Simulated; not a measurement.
# The Cl-SnSn-Cl chair monolayer between two gates

How does the Cl-SnSn-Cl chair monolayer take up charge from its gate?

Program: an electronic-structure code. Level of theory: plane-wave DFT, r2SCAN-D4, built-in PAW, in the first sound run; inputs show where later runs differ. Results are calculated unless marked as measured.

### 1. Starting point

The cell holds 4 atoms: 2 Cl and 2 Sn. Cell: a = 4.587 Å, b = 4.587 Å, c = 42.447 Å, α = 90.0°, β = 90.0°, γ = 120.0°. Vacuum lies along c.

### 2. Relaxing the slab

The starting cell is a guess, so the in-plane lattice and the atoms are relaxed first, with the slab cut off from its images along the normal.

input.yaml reads:

```yaml
crystal:
  lattice:
    - [4.587, 0.0, 0.0]
    - [-2.2935, 3.9724585272, 0.0]
    - [0.0, 0.0, 42.4466666658]
  atoms:
    - { symbol: Cl, position: [0.6666666667, 0.3333333333, 0.4323072091] }
    - { symbol: Sn, position: [0.6666666667, 0.3333333333, 0.4890843411] }
    - { symbol: Sn, position: [0.3333333333, 0.6666666667, 0.5109156589] }
    - { symbol: Cl, position: [0.3333333333, 0.6666666667, 0.5676927909] }
  periodic: [true, true, false]
kpoints:
  mp_grid: { grid: [12, 12, 1] }
hamiltonian:
  xc: r2scan
  dispersion: d4
scf:
  occupations: { method: fermi_dirac, width: 0.05 }
  convergence: { dr2_threshold: 1.0e-09 }
relax:
  f_tol: 0.004
  max_steps: 90
  cell: {}
output:
  write_potential: true
  write_density: true
  volumetric_format: npy
```

Run with:

```sh
dft run input.yaml --threads 4 --pin off --max-ram 12288MiB --backend cpu --events-out ev --progress --plain --runs-dir out
```

Numbers of over 12 decimals in the logs are rounded to 6 here.

What it wrote:

```text
Warning: relax.cell: scf.convergence.dr2_threshold = 1e-9 eV is looser than the 1.61317960664e-10 eV advised for a relaxation that steers and ends on the stress (1e-10 eV for each atom of the cell: 4, times the square of relax.cell.stress_2d_tol = 0.05 N/m over 15.7 Å (the atoms' height at the walk's start and 5 Å past either face), 3.175e-2 GPa, over a crystal's default 0.05). What an SCF threshold leaves in a stress goes as its square root, and in the free energy as the threshold itself, and one threshold admits the most on a small cell: [figures from the program's tests cut] Set scf.convergence.dr2_threshold to 1.61317960664e-10 eV or tighter. [rest of the remark cut]
Engine: dft, x86_64-unknown-linux-gnu
Pseudopotentials: kind: paw
Pseudopotential: Cl, paw, valence charge 7, recommended cutoff 500 eV (meta_gga), Cl.paw
Pseudopotential: Sn, paw, valence charge 14, recommended cutoff 500 eV (meta_gga), Sn.paw
Functional definition: r2SCAN
  parameter k0 = 0.174
  parameter k1 = 0.065
  parameter a1 = 4.9479
  exchange = r2scan_x(k0 = k0, k1 = k1, a1 = a1)
  correlation = r2scan_c
Crystal: 4 atoms, lattice volume = 773.449 Å³
Basis set: ecut = 500 eV, 19745 PW (Γ), exchange–correlation on 144×144×1280 points (64 copies of the dense FFT grid, shifted against one another)
Bands: 26, of which v1, the nominal top of the filled ones, is band 21 counted from 1 (20 counted from 0)
Symmetry: 12 space group operations
Space group: P-3m1 (ITA 164), of the structure as read, at distance tolerance 9.2e-5 Å
k-points: 19 of 144
Non-local potential: Cl, projectors of the file, l = 0: 2, l = 1: 2, l = 2: 2
Non-local potential: Sn, projectors of the file, l = 0: 2, l = 1: 2, l = 2: 2, l = 3: 2
PAW form: soft (Blöchl's): semilocal exchange-correlation on the pseudo side does not see the compensation charge
PAW frozen core: Cl, regenerated for the run's functional (the file was generated under x = pbe(κ = 0.804, μ = 0.219515), c = pbe(β = 0.066725))
PAW frozen core: Sn, regenerated for the run's functional (the file was generated under x = pbe(κ = 0.804, μ = 0.219515), c = pbe(β = 0.066725))
PAW one-centre angular grid: Cl, 302 points (default); XC on 160 Gauss nodes
PAW one-centre angular grid: Sn, 590 points (default); XC on 249 of its mesh's 2787 points in the sphere
Initial density: superposition of atomic densities (neutral atoms: chi_scale 0, normalization atom), corrected by the library's trained network
Initial wavefunctions: pseudopotential atomic-orbital guess
Functional: x = r2scan, c = r2scan; τ floored in thin density (d = 2e-4 eV/Å³)
SCF iter   1: F=—  HF=-14246.978708 eV  |F-HF|=—  |Δ(HF+E_count)|=         —  Δρ=2.63e-3  dr2=1.20e-1  dr2_τ=2.40e-2  ethr=1.77e-3  ⟨swp⟩=16.7  Hψ=4143  notcnv=0
preconditioner: auto → Resta (q_TF=auto, 1.679 Å⁻¹)  ε∞=1.6  [insulator: Δε(μ)=0.499 eV  Ē_g=7.596 eV  σ=0.050 eV  W_gap=0.98  n_scr=64 (ndim 8)  ℏωp=5.7 eV  f_vac=0.791  D(μ)=0.01/eV (n_scr^D=0)  ε∞_Penn≈1.6  vacuum switching on, ρ_ref=4.2e-3 e/Å³]
SCF iter   2: F=—  HF=-14246.983460 eV  |F-HF|=—  |Δ(HF+E_count)|=   4.75e-3  Δρ=1.37e-3  dr2=2.31e-2  dr2_τ=2.65e-3  ethr=2.87e-4  ⟨swp⟩=4.7  Hψ=1145  notcnv=0  defer=10
SCF iter   3: F=—  HF=-14246.980509 eV  |F-HF|=—  |Δ(HF+E_count)|=   2.95e-3  Δρ=6.76e-4  dr2=2.43e-3  dr2_τ=5.83e-5  ethr=5.50e-5  ⟨swp⟩=2.7  Hψ=764  notcnv=0  defer=10
SCF iter   4: F=—  HF=-14246.982002 eV  |F-HF|=—  |Δ(HF+E_count)|=   1.49e-3  Δρ=1.37e-4  dr2=1.61e-4  dr2_τ=8.92e-6  ethr=5.78e-6  ⟨swp⟩=3.4  Hψ=1093  notcnv=0  defer=10
SCF iter   5: F=—  HF=-14246.982027 eV  |F-HF|=—  |Δ(HF+E_count)|=   2.46e-5  Δρ=2.84e-5  dr2=1.58e-5  dr2_τ=2.70e-7  ethr=3.85e-7  ⟨swp⟩=2.0  Hψ=867  notcnv=0  defer=10
SCF iter   6: F=—  HF=-14246.982043 eV  |F-HF|=—  |Δ(HF+E_count)|=   1.61e-5  Δρ=1.15e-5  dr2=1.55e-6  dr2_τ=1.18e-7  ethr=3.77e-8  ⟨swp⟩=3.5  Hψ=1091  notcnv=0  defer=10
SCF iter   7: F=—  HF=-14246.982016 eV  |F-HF|=—  |Δ(HF+E_count)|=   2.71e-5  Δρ=3.81e-6  dr2=2.65e-7  dr2_τ=9.96e-9  ethr=3.69e-9  ⟨swp⟩=3.6  Hψ=1017  notcnv=0  defer=10
SCF iter   8: F=—  HF=-14246.982016 eV  |F-HF|=—  |Δ(HF+E_count)|=   3.21e-8  Δρ=9.34e-7  dr2=1.20e-8  dr2_τ=2.45e-10  ethr=6.31e-10  ⟨swp⟩=2.9  Hψ=955  notcnv=0  defer=10
SCF iter   9: F=-14246.982016 eV  HF=-14246.982016 eV  |F-HF|=3.64e-12  |Δ(HF+E_count)|=   7.11e-9  Δρ=1.51e-7  dr2=1.43e-10  dr2_τ=6.51e-12  ethr=2.38e-12  ⟨swp⟩=10.4  Hψ=4435  notcnv=0
SCF 1 converged in 9 iterations: F = -14246.982016 eV  dr2 = 1.43e-10
  greatest PAW one-centre occupation: 0.991 electrons in one spin orbital (limit 2), on the Sn atom at site 2 (counted from 0), in its partial waves of l = 2
relax step   1: F+E_penalty+E_count = -14246.98201595 eV  Δ(F+E_penalty+E_count) = +0.000e0 eV  max|allowed force component| = 9.163e-1 eV/Å  Δτ_max = 0.0000 Å  P = +1.397 N/m  Ω = 773.449 Å³  fix = [c, alpha, beta]  reactions: c +0.000 N/m  (9 SCF iters, accepted)
Crystal: 4 atoms, lattice volume = 788.700 Å³
Basis set: ecut = 500 eV, 20213 PW (Γ), exchange–correlation on 144×144×1280 points (64 copies of the dense FFT grid, shifted against one another)
Initial density: handed on by an earlier stage of this run
Initial wavefunctions: those handed on with the density
iter 1 solved again at ethr=3.75e-4 eV; its pass at ethr=3.10e-3 eV (dr2=1.58e-1 eV) is discarded
SCF iter   1: F=—  HF=-14246.587337 eV  |F-HF|=—  |Δ(HF+E_count)|=         —  Δρ=4.63e-3  dr2=1.61e-1  dr2_τ=1.11e0  ethr=3.75e-4  ⟨swp⟩=2.1  Hψ=4036  notcnv=0
preconditioner: auto → Resta (q_TF=auto, 1.673 Å⁻¹)  ε∞=1.5  [insulator: Δε(μ)=0.214 eV  Ē_g=8.032 eV  σ=0.050 eV  W_gap=0.77  n_scr=64 (ndim 8)  ℏωp=5.6 eV  f_vac=0.806  D(μ)=0.08/eV (n_scr^D=0)  ε∞_Penn≈1.5  vacuum switching on, ρ_ref=4.7e-3 e/Å³]
SCF iter   2: F=—  HF=-14247.091275 eV  |F-HF|=—  |Δ(HF+E_count)|=   5.04e-1  Δρ=2.19e-3  dr2=2.12e-2  dr2_τ=2.29e-3  ethr=3.75e-4  ⟨swp⟩=3.4  Hψ=1015  notcnv=0
SCF iter   3: F=—  HF=-14247.094898 eV  |F-HF|=—  |Δ(HF+E_count)|=   3.62e-3  Δρ=1.20e-3  dr2=5.54e-3  dr2_τ=1.90e-4  ethr=5.06e-5  ⟨swp⟩=2.3  Hψ=848  notcnv=0  defer=3
SCF iter   4: F=—  HF=-14247.097607 eV  |F-HF|=—  |Δ(HF+E_count)|=   2.71e-3  Δρ=4.79e-4  dr2=2.27e-3  dr2_τ=1.62e-4  ethr=1.32e-5  ⟨swp⟩=3.0  Hψ=964  notcnv=0  defer=4
SCF iter   5: F=—  HF=-14247.097286 eV  |F-HF|=—  |Δ(HF+E_count)|=   3.21e-4  Δρ=1.23e-4  dr2=8.92e-5  dr2_τ=3.20e-6  ethr=5.40e-6  ⟨swp⟩=2.5  Hψ=673  notcnv=0  defer=4
SCF iter   6: F=—  HF=-14247.097301 eV  |F-HF|=—  |Δ(HF+E_count)|=   1.55e-5  Δρ=3.48e-5  dr2=9.50e-6  dr2_τ=1.02e-6  ethr=2.12e-7  ⟨swp⟩=2.9  Hψ=1009  notcnv=0  defer=5
[...]
SCF iter   5: F=—  HF=-14247.145670 eV  |F-HF|=—  |Δ(HF+E_count)|=   4.84e-6  Δρ=1.26e-5  dr2=1.68e-6  dr2_τ=1.56e-7  ethr=3.65e-8  ⟨swp⟩=2.9  Hψ=1094  notcnv=0  defer=1
SCF iter   6: F=—  HF=-14247.145648 eV  |F-HF|=—  |Δ(HF+E_count)|=   2.25e-5  Δρ=4.92e-6  dr2=1.93e-7  dr2_τ=6.71e-9  ethr=3.99e-9  ⟨swp⟩=3.2  Hψ=1019  notcnv=0  defer=1
SCF iter   7: F=—  HF=-14247.145648 eV  |F-HF|=—  |Δ(HF+E_count)|=   8.09e-8  Δρ=8.79e-7  dr2=5.07e-9  dr2_τ=2.83e-10  ethr=4.61e-10  ⟨swp⟩=2.7  Hψ=966  notcnv=0  defer=1
SCF iter   8: F=-14247.145648 eV  HF=-14247.145648 eV  |F-HF|=2.55e-11  |Δ(HF+E_count)|=   3.88e-9  Δρ=1.72e-7  dr2=2.64e-10  dr2_τ=1.10e-11  ethr=2.38e-12  ⟨swp⟩=13.1  Hψ=4438  notcnv=0
SCF 3 converged in 8 iterations: F = -14247.145648 eV  dr2 = 2.64e-10
relax step   3: F+E_penalty+E_count = -14247.14564771 eV  Δ(F+E_penalty+E_count) = -4.837e-2 eV  max|allowed force component| = 4.392e-2 eV/Å  Δτ_max = 0.0373 Å  P = +0.978 N/m  Ω = 805.891 Å³  energy of the carried Pulay correction = -2.261e-4 eV  fix = [c, alpha, beta]  reactions: c +0.000 N/m  (8 SCF iters, accepted)
[...]
relax step   4: F+E_penalty+E_count = -14247.16962218 eV  Δ(F+E_penalty+E_count) = -2.397e-2 eV  max|allowed force component| = 8.293e-2 eV/Å  Δτ_max = 0.0062 Å  P = +0.298 N/m  Ω = 831.967 Å³  energy of the carried Pulay correction = -4.012e-4 eV  fix = [c, alpha, beta]  reactions: c +0.000 N/m  (8 SCF iters, accepted)
[...]
relax step   5: F+E_penalty+E_count = -14247.17500163 eV  Δ(F+E_penalty+E_count) = -5.379e-3 eV  max|allowed force component| = 4.819e-3 eV/Å  Δτ_max = 0.0217 Å  P = +0.035 N/m  Ω = 848.743 Å³  energy of the carried Pulay correction = -5.108e-4 eV  fix = [c, alpha, beta]  reactions: c +0.000 N/m  (8 SCF iters, accepted)
[...]
relax step   6: F+E_penalty+E_count = -14247.17503738 eV  Δ(F+E_penalty+E_count) = -3.576e-5 eV  max|allowed force component| = 7.304e-4 eV/Å  Δτ_max = 0.0008 Å  P = +0.000 N/m  Ω = 850.474 Å³  energy of the carried Pulay correction = -5.220e-4 eV  fix = [c, alpha, beta]  reactions: c +0.000 N/m  (6 SCF iters, accepted)
Initial wavefunctions: pseudopotential atomic-orbital guess (no wavefunctions were taken with the density)
iter 1 solved again at ethr=8.51e-7 eV; its pass at ethr=3.10e-3 eV (dr2=3.57e-4 eV) is discarded
SCF iter   1: F=—  HF=-14247.174131 eV  |F-HF|=—  |Δ(HF+E_count)|=         —  Δρ=3.21e-5  dr2=1.00e-6  dr2_τ=3.45e-6  ethr=8.51e-7  ⟨swp⟩=5.4  Hψ=5823  notcnv=0
eigensolver tolerance schedule: the retry pair's looser diagonalisation over-reported the residual by 355.75 of it (diagonalisation noise at 0.11 of the residual, at the tolerance the schedule requests for it); recorded, not acted on — ethr = c·dr2/N_el stays at c = 1.0e-1
preconditioner: auto → LDOS  [insulator: Δε(μ)=0.830 eV  Ē_g=7.747 eV  σ=0.050 eV  W_gap=0.71  n_scr=76 (ndim 8)  ℏωp=5.4 eV  f_vac=0.808  D(μ)=0.22/eV (n_scr^D=2)  ε∞_Penn≈1.5  β→1.0]
SCF iter   2: F=—  HF=-14247.175850 eV  |F-HF|=—  |Δ(HF+E_count)|=   1.72e-3  Δρ=7.02e-6  dr2=8.07e-7  dr2_τ=3.22e-8  ethr=2.38e-9  ⟨swp⟩=4.2  Hψ=1517  notcnv=0
SCF iter   3: F=—  HF=-14247.175846 eV  |F-HF|=—  |Δ(HF+E_count)|=   3.62e-6  Δρ=2.84e-6  dr2=4.66e-8  dr2_τ=1.34e-8  ethr=1.92e-9  ⟨swp⟩=2.8  Hψ=917  notcnv=0
SCF iter   4: F=—  HF=-14247.175850 eV  |F-HF|=—  |Δ(HF+E_count)|=   3.88e-6  Δρ=9.10e-7  dr2=8.82e-9  dr2_τ=1.01e-9  ethr=1.11e-10  ⟨swp⟩=3.9  Hψ=1122  notcnv=0
SCF iter   5: F=—  HF=-14247.175850 eV  |F-HF|=—  |Δ(HF+E_count)|=   5.87e-8  Δρ=2.93e-7  dr2=2.07e-9  dr2_τ=1.55e-10  ethr=2.10e-11  ⟨swp⟩=3.5  Hψ=1061  notcnv=0
SCF iter   6: F=-14247.175850 eV  HF=-14247.175850 eV  |F-HF|=1.08e-9  |Δ(HF+E_count)|=   4.22e-9  Δρ=1.09e-7  dr2=1.94e-10  dr2_τ=6.97e-12  ethr=2.38e-12  ⟨swp⟩=16.9  Hψ=4120  notcnv=0
SCF 7 converged in 6 iterations: F = -14247.175850 eV  dr2 = 1.94e-10
relax step   7: F+E_penalty+E_count = -14247.17585029 eV  Δ(F+E_penalty+E_count) = -8.129e-4 eV  max|allowed force component| = 5.189e-4 eV/Å  Δτ_max = 0.0000 Å  P = +0.006 N/m  Ω = 850.474 Å³  fix = [c, alpha, beta]  reactions: c +0.000 N/m  stress off target by 5.53e-3 N/m on what of the cell is left free  SCF on the basis re-selected at this cell (its energy is not comparable with the rows above)  (6 SCF iters)
basis re-selected at this cell: Δ(F+E_penalty+E_count) = -8.129e-4 eV, ΔP = +0.005 N/m vs the last step (what re-selecting the basis moved, of the pressure what is left beyond the Pulay correction that the steps carried, after the strain that the cell walked since its last selection, with what the two solves' SCF thresholds leave and, on support functions, any second-order correction that the steps lacked; it is no m [...]
WARN: The output density's exchange-correlation potential varies sharply where the density is thin. Do not read a vacuum level from v_tot or v_xc, or from such a field of the output density. On a cell that repeats whose density bears no net charge and no dipole along the vacuum's axis use v_es (v_loc + v_h of the components); under efield.dipole_correction with no amplitude use v_es + v_field, which holds any externa [...]
SCF converged after 6 iterations
Free energy (F): -14247.175850 eV
Harris-Foulkes:  -14247.175850 eV  (|F-HF|=1.08e-9)
Internal energy: -14247.173873 eV  (E = F + TS)
E sigma→0 (E₀):  -14247.174862 eV
Entropy (-TS):   -0.001977 eV (-0.494 meV/atom)
Fermi energy:    -6.538668 eV
--- Per-component energies (eV) ---
  E_band       = -841.539924
  E_kinetic    = 692.519123
  E_local      = -72816.256309  (includes V_loc(G=0)·N_el)
  E_nonlocal   = -7.827297
  E_hartree    = 36230.527982
  E_xc         = -954.270844
  E_vxc        = -475.223626  (∫ρ·V_xc dr)
  E_paw        = -9655.304149  (= ΣΔE_a)
  E_vpaw       = -724.247990  (= ΣTr[D̂ρ^β])
  E_aug_tail   = 0.000072  (compensation charges beyond the density's cutoff)
  E_vtau       = 28.441528  (kinetic-family band-sum trace: ∫τ·v_τ [+ j·A + Jᵃ·Aᵃ] dr)
  E_ewald      = 32262.445969
  E_disp       = -0.206246  (pairwise vdW)
  E_core_change = 1.197826  (= ΣΔE_core)
  E_smearing   = -0.001977  (= −TS)
  E_closure    = 0.000000  (closes the sum)
  Σ components = -14247.175850   (vs F -14247.175850, Δ=0.00e0)
--- Forces (eV/Å), atoms counted from 1 ---
  atom   1  Cl    -0.00000000     0.00000000     0.00044195
  atom   2  Sn     0.00000000     0.00000000     0.00051895
  atom   3  Sn     0.00000000    -0.00000000    -0.00051895
  atom   4  Cl    -0.00000000    -0.00000000    -0.00044195
  max |Σ_I F_I| component: 3.59e-17 eV/Å
--- 2D stress c σ (N/m, compression-positive) ---
        0.005531      -0.000000      -0.000000
       -0.000000       0.005531      -0.000000
       -0.000000      -0.000000       0.000000
  P = ½ c Tr σ = 0.0055 N/m
--- Band table (eV; the first three rows and the last of 19) ---
  k-point 0: bands = [... 17 lower, -8.9336, -8.9336, -6.7084, -6.5826, -6.5826, -4.3735, -3.0680, -3.0680, ... 1 higher]
  k-point 1: bands = [... 17 lower, -8.9461, -8.9363, -7.4890, -6.6755, -5.7530, -4.3210, -3.0873, -2.8541, ... 1 higher]
  k-point 2: bands = [... 17 lower, -8.9791, -8.9447, -8.1103, -6.8888, -5.1025, -4.1785, -2.8847, -2.2881, ... 1 higher]
  k-point 18: bands = [... 17 lower, -9.1577, -8.8945, -8.8945, -8.0919, -2.7161, -2.7161, -1.7871, -1.7871, ... 1 higher]
  the weakly bound empty levels are not read free of the cell's end (no_gap_told)
--- Relaxed structure (6 steps of the walk, 6 accepted, 1 SCFs on fresh bases) ---
  F+E_penalty+E_count = -14247.17585029 eV   max|allowed force component| = 5.189e-4 eV/Å   (the final SCF, on the basis selected at the relaxed cell)
  cell:  # Å, volume = 850.4737 Å³
    - [4.809981, 0.0, 0]
    - [-2.404990, 4.165565, 0]
    - [0, 0, 42.4466666658]
  atoms:
    - { symbol: Cl, position: [0.666667, 0.333333, 0.436515] }
    - { symbol: Sn, position: [0.666667, 0.333333, 0.491937] }
    - { symbol: Sn, position: [0.333333, 0.666667, 0.508063] }
    - { symbol: Cl, position: [0.333333, 0.666667, 0.563485] }
```

Wall time 2 min (4 threads of Intel Xeon Platinum 8375C at 2.90GHz (Ice Lake), shared host); peak memory 3 GiB; 7.4 min of CPU time.

Relaxation path:

| step | energy less that of the first step (eV) | largest force component (eV/Å) | volume (Å³) |
| --- | --- | --- | --- |
| 1 | 0.0000 | 0.9163 | 773.45 |
| 2 | -0.1153 | 0.2626 | 788.70 |
| 3 | -0.1636 | 0.0439 | 805.89 |
| 4 | -0.1876 | 0.0829 | 831.97 |
| 5 | -0.1930 | 0.0048 | 848.74 |
| 6 | -0.1930 | 0.0007 | 850.47 |
| 7* | -0.1938 | 0.0005 | 850.47 |

Relaxation steps marked * repeat the geometry before them on a plane-wave basis chosen anew for their cell, so energy and pressure can jump there.

The run keeps the 12 symmetry operations that it works with, so distortions that break them were not tested.

```
cell as run  before  after  change
      a (Å)   4.587  4.810  +4.9 %
      b (Å)   4.587  4.810  +4.9 %
```

The atoms that moved most (Å, along periodic axes as changes of fractional coordinates times the final cell, across vacuum about the mean position):

```csv
atom,dx,dy,dz,length
Cl1,0.000,0.000,0.179,0.179
Cl4,0.000,0.000,-0.179,0.179
Sn3,0.000,0.000,-0.121,0.121
Sn2,0.000,0.000,0.121,0.121
```

Final coordinates:

```xyz
4
Lattice="4.8100 0.0000 0.0000 -2.4050 4.1656 0.0000 0.0000 0.0000 42.4467" Properties=species:S:1:pos:R:3
Cl    2.4050    1.3885   18.5286
Sn    2.4050    1.3885   20.8811
Sn    0.0000    2.7770   21.5656
Cl    0.0000    2.7770   23.9180
```

This step gave:

- energy at zero smearing: -14247.1749 eV

The lattice constant a goes from 4.587 to 4.810 Å.

(Continued in part 2 of 4.)

[Logs are printed without paths, hosts, clocks, repeated set-up lines and the standing remarks that a program may print on its own settings, such as how far it seeks lower states.]

[Hosts, paths, dates, database ids (printed as entryN), source tags and the programs' standing remarks are cut or masked in the printed files.]

[Maps of the electrostatic potential energy from the program leave out the sawtooth potential of an applied field or a dipole correction, so their vacuum need not be flat; planar profiles and work functions include it.]
